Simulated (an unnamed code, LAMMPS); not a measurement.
## Finding the fault: amorphous Si0.9Ge0.1 (94 atoms)

Program: the unnamed code. The cell: 85 Si and 9 Ge.

input.yaml

```yaml
crystal:
  lattice:
    - [12.4022, 0.0, 0.0]
    - [0.0, 12.4022, 0.0]
    - [0.0, 0.0, 12.4022]
  atoms:
    - { symbol: Si, position: [0.89934, 0.74794, 0.29456] }
    - { symbol: Si, position: [0.56652, 0.41131, 0.17767] }
    - { symbol: Si, position: [0.90548, 0.22542, 0.34321] }
    - { symbol: Si, position: [0.2296, 0.2262, 0.48699] }
    - { symbol: Si, position: [0.14457, 0.73675, 0.88901] }
    - { symbol: Si, position: [0.90087, 0.59583, 0.42188] }
    - { symbol: Si, position: [0.33636, 0.23434, 0.32827] }
    - { symbol: Si, position: [0.6164, 0.23325, 0.42583] }
    - { symbol: Si, position: [0.32709, 0.04778, 0.35516] }
    - { symbol: Si, position: [0.7325, 0.73201, 0.21252] }
    - { symbol: Si, position: [0.94129, 0.90413, 0.70923] }
    - { symbol: Si, position: [0.13642, 0.50991, 0.99902] }
    - { symbol: Si, position: [0.39236, 0.11522, 0.87864] }
    - { symbol: Si, position: [0.21249, 0.74666, 0.07207] }
    - { symbol: Si, position: [0.64505, 0.99152, 0.02433] }
    - { symbol: Si, position: [0.79527, 0.77187, 0.68634] }
    - { symbol: Si, position: [0.94086, 0.94931, 0.29749] }
    - { symbol: Si, position: [0.37338, 0.94863, 0.19667] }
    [... 70 atom lines left out ...]
    - { symbol: Ge, position: [0.2636, 0.71349, 0.64648] }
    - { symbol: Ge, position: [0.73992, 0.23533, 0.95834] }
    - { symbol: Ge, position: [0.73862, 0.95799, 0.58163] }
    - { symbol: Ge, position: [0.05025, 0.33444, 0.96228] }
    - { symbol: Ge, position: [0.05824, 0.36318, 0.64974] }
    - { symbol: Ge, position: [0.0483, 0.48389, 0.38055] }
kpoints:
  mp_grid: { grid: [1, 1, 1] }
hamiltonian:
  xc: pbe
scf:
  occupations: { method: fermi_dirac, width: 0.05 }
  max_iter: 60
output:
  forces: true
basis:
  ecutwfc: 30
```

Launch:

```sh
dft run input.yaml --threads 8 --pin off --max-ram 15872MiB --backend cpu --events-out ev --progress --plain --runs-dir out
```

Numbers of over 12 decimals in the logs are rounded to 6 here.

What it wrote:

```text
Warning: basis.ecutwfc = 30 eV is below the records' recommended 420 eV, and the density's cutoff is lower with it unless basis.ecutrho_ratio is high enough to keep the records' density cutoff: compare with a run at a higher cutoff
Engine: dft, x86_64-unknown-linux-gnu
Pseudopotentials: kind: paw
Pseudopotential: Si, paw, valence charge 4, recommended cutoff 420 eV (normal), Si.paw
Pseudopotential: Ge, paw, valence charge 14, recommended cutoff 420 eV (normal), Ge.paw
[... 5 lines on functional and potentials left out ...]
Crystal: 94 atoms, lattice volume = 1907.639 Å³
Basis set: ecut = 30 eV, 739 PW (Γ), exchange–correlation on 48×48×48 points (8 copies of the dense FFT grid, shifted against one another)
Bands: 327, of which v1, the nominal top of the filled ones, is band 233 counted from 1 (232 counted from 0)
Symmetry: 1 space group operations
Space group: P1 (ITA 1), of the structure as read, at distance tolerance 1.2e-4 Å
k-points: 1
[... 5 lines on functional and potentials left out ...]
Initial density: superposition of atomic densities (neutral atoms: chi_scale 0, normalization atom), corrected by the library's trained network
Initial wavefunctions: pseudopotential atomic-orbital guess
Functional: x = pbe(κ = 0.804, μ = 0.219515), c = pbe(β = 0.066725)
SCF iter   1: F=—  HF=-88965.605904 eV  |F-HF|=—  |Δ(HF+E_count)|=         —  Δρ=7.17e-1  dr2=1.19e4  ethr=1.77e-3  ⟨swp⟩=1.0  Hψ=739  notcnv=0
preconditioner: auto → LDOS  [metal: Δε(μ)=0.051 eV  Ē_g=8.704 eV  σ=0.050 eV  W_gap=0.25  n_scr=340 (ndim 8)  ℏωp=18.4 eV  f_vac=0.198  D(μ)=51.09/eV (n_scr^D=340)  β→1.0]
SCF iter   2: F=—  HF=-81003.642090 eV  |F-HF|=—  |Δ(HF+E_count)|=    7.96e3  Δρ=1.22e-1  dr2=9.89e2  ethr=1.77e-3  ⟨swp⟩=11.0  Hψ=2302  notcnv=0  defer=55
SCF iter   3: F=—  HF=-80608.283553 eV  |F-HF|=—  |Δ(HF+E_count)|=    3.95e2  Δρ=4.53e-2  dr2=1.62e2  ethr=1.77e-3  ⟨swp⟩=9.0  Hψ=1504  notcnv=0  defer=60
SCF iter   4: F=—  HF=-80565.025927 eV  |F-HF|=—  |Δ(HF+E_count)|=    4.33e1  Δρ=1.49e-2  dr2=1.58e1  ethr=1.77e-3  ⟨swp⟩=4.0  Hψ=848  notcnv=0  defer=69
SCF iter   5: F=—  HF=-80560.762466 eV  |F-HF|=—  |Δ(HF+E_count)|=    4.26e0  Δρ=4.68e-3  dr2=1.73e0  ethr=1.77e-3  ⟨swp⟩=3.0  Hψ=478  notcnv=0  defer=69
SCF iter   6: F=—  HF=-80560.226349 eV  |F-HF|=—  |Δ(HF+E_count)|=   5.36e-1  Δρ=1.67e-3  dr2=2.08e-1  ethr=3.70e-4  ⟨swp⟩=2.0  Hψ=554  notcnv=0  defer=69
SCF iter   7: F=—  HF=-80560.164198 eV  |F-HF|=—  |Δ(HF+E_count)|=   6.22e-2  Δρ=6.82e-4  dr2=4.29e-2  ethr=4.46e-5  ⟨swp⟩=2.0  Hψ=456  notcnv=0  defer=69
SCF iter   8: F=—  HF=-80560.152433 eV  |F-HF|=—  |Δ(HF+E_count)|=   1.18e-2  Δρ=2.65e-4  dr2=5.56e-3  ethr=9.20e-6  ⟨swp⟩=2.0  Hψ=430  notcnv=0  defer=69
SCF iter   9: F=—  HF=-80560.150748 eV  |F-HF|=—  |Δ(HF+E_count)|=   1.69e-3  Δρ=8.87e-5  dr2=6.63e-4  ethr=1.19e-6  ⟨swp⟩=2.0  Hψ=448  notcnv=0  defer=69
SCF iter  10: F=—  HF=-80560.900539 eV  |F-HF|=—  |Δ(HF+E_count)|=   7.50e-1  Δρ=3.22e-4  dr2=4.60e-3  ethr=1.42e-7  ⟨swp⟩=5.0  Hψ=1030  notcnv=0  defer=69
SCF iter  11: F=—  HF=-80560.900240 eV  |F-HF|=—  |Δ(HF+E_count)|=   3.00e-4  Δρ=2.85e-4  dr2=3.60e-3  ethr=1.42e-7  ⟨swp⟩=1.0  Hψ=258  notcnv=0  defer=69
SCF iter  12: F=—  HF=-80560.899508 eV  |F-HF|=—  |Δ(HF+E_count)|=   7.31e-4  Δρ=1.45e-4  dr2=9.75e-4  ethr=1.42e-7  ⟨swp⟩=2.0  Hψ=442  notcnv=0  defer=69
SCF iter  13: F=—  HF=-80560.899276 eV  |F-HF|=—  |Δ(HF+E_count)|=   2.33e-4  Δρ=5.43e-5  dr2=1.40e-4  ethr=1.42e-7  ⟨swp⟩=3.0  Hψ=457  notcnv=0  defer=69
SCF iter  14: F=—  HF=-80560.899241 eV  |F-HF|=—  |Δ(HF+E_count)|=   3.50e-5  Δρ=1.86e-5  dr2=1.92e-5  ethr=3.01e-8  ⟨swp⟩=2.0  Hψ=461  notcnv=0  defer=69
SCF iter  15: F=-80560.899235 eV  HF=-80560.899235 eV  |F-HF|=6.01e-7  |Δ(HF+E_count)|=   5.11e-6  Δρ=3.32e-6  dr2=7.51e-7  ethr=2.15e-10  ⟨swp⟩=3.0  Hψ=1225  notcnv=0
SCF 1 converged in 15 iterations: F = -80560.899235 eV  dr2 = 7.51e-7
[...]
SCF converged after 15 iterations
Free energy (F): -80560.899235 eV
Harris-Foulkes:  -80560.899235 eV  (|F-HF|=6.01e-7)
Internal energy: -80560.585712 eV  (E = F + TS)
E sigma→0 (E₀):  -80560.742473 eV
Entropy (-TS):   -0.313523 eV (-3.335 meV/atom)
Fermi energy:    9.634703 eV
--- Per-component energies (eV) ---
  E_band       = -851.127073
  E_kinetic    = 5463.760180
  E_local      = -8253.219489  (includes V_loc(G=0)·N_el)
  E_nonlocal   = 2368.847737
  E_hartree    = 2694.257568
  E_xc         = -6186.175017
  E_vxc        = -5613.950645  (∫ρ·V_xc dr)
  E_paw        = -58670.753283  (= ΣΔE_a)
  E_vpaw       = -244.529768  (= ΣTr[D̂ρ^β])
  E_aug_tail   = 39.449131  (compensation charges beyond the density's cutoff)
  E_ewald      = -18016.752539
  E_smearing   = -0.313523  (= −TS)
  E_closure    = -0.000000  (closes the sum)
  Σ components = -80560.899235   (vs F -80560.899235, Δ=0.00e0)
--- Forces (eV/Å), atoms counted from 1 ---
  atom   1  Si     2.64025688    -0.06798182     0.62280137
  atom   2  Si    -0.12893380    -1.44316876    -4.95862262
  atom   3  Si     1.35652815     1.14104587     2.41805891
  atom   4  Si    -0.84371737     2.90486854    -0.65460011
  atom   5  Si    -0.18516642     0.92506197    -0.81846680
  atom   6  Si   -12.43625377    12.56066468     4.34936655
  atom   7  Si     1.64420660    -0.19452782     2.25176396
  atom   8  Si    -0.90679482    -1.15834791     2.51924435
  atom   9  Si   -14.77093624     7.02762259   -22.01878583
  atom  10  Si    -1.46830232    -1.86152368     1.18720704
  atom  11  Si    -0.79590269     1.06019035    -1.23288530
  atom  12  Si     5.14695511     8.68643789     2.51744244
  atom  13  Si    -3.72065869    -8.72537053   -15.61679803
  atom  14  Si     0.54514989    -2.92325816    -1.21476544
[...]
atom  93  Ge     7.09495072     2.51973486    -3.43830531
  atom  94  Ge     2.88008819    -6.02252935    15.74165123
  max |Σ_I F_I| component: 8.70e-2 eV/Å
```

It took 2.1 s on 8 threads of AMD EPYC 7R13 (Zen 3), shared host; peak memory 0.44 GiB.

Reading the cycles: dr2 is the Hartree energy of the density residual (eV), the measure of convergence; HF is the Harris–Foulkes estimate of the energy, which meets the free energy F at convergence.

Against a sound run (Kohn-Sham DFT, PBE, PAW (set soft_2), plane waves):

* r.m.s. difference of force components: 5197 meV/Å
* longest difference of force vectors: 25630 meV/Å
* force difference over r.m.s. force: 738.4 %

**Question.** What is wrong with this input, and how is it mended?

A cutoff far too low: basis.ecutwfc = 30.

The fix is to take out basis.ecutwfc.

The run converged all the same, so the exit status doesn't show the fault.

[Logs are printed without paths, hosts, clocks, repeated set-up lines and the standing remarks that a program may print on its own settings, such as how far it seeks lower states.]

[Hosts, paths, dates, database ids (printed as entryN), source tags and the programs' standing remarks are cut or masked in the printed files.]
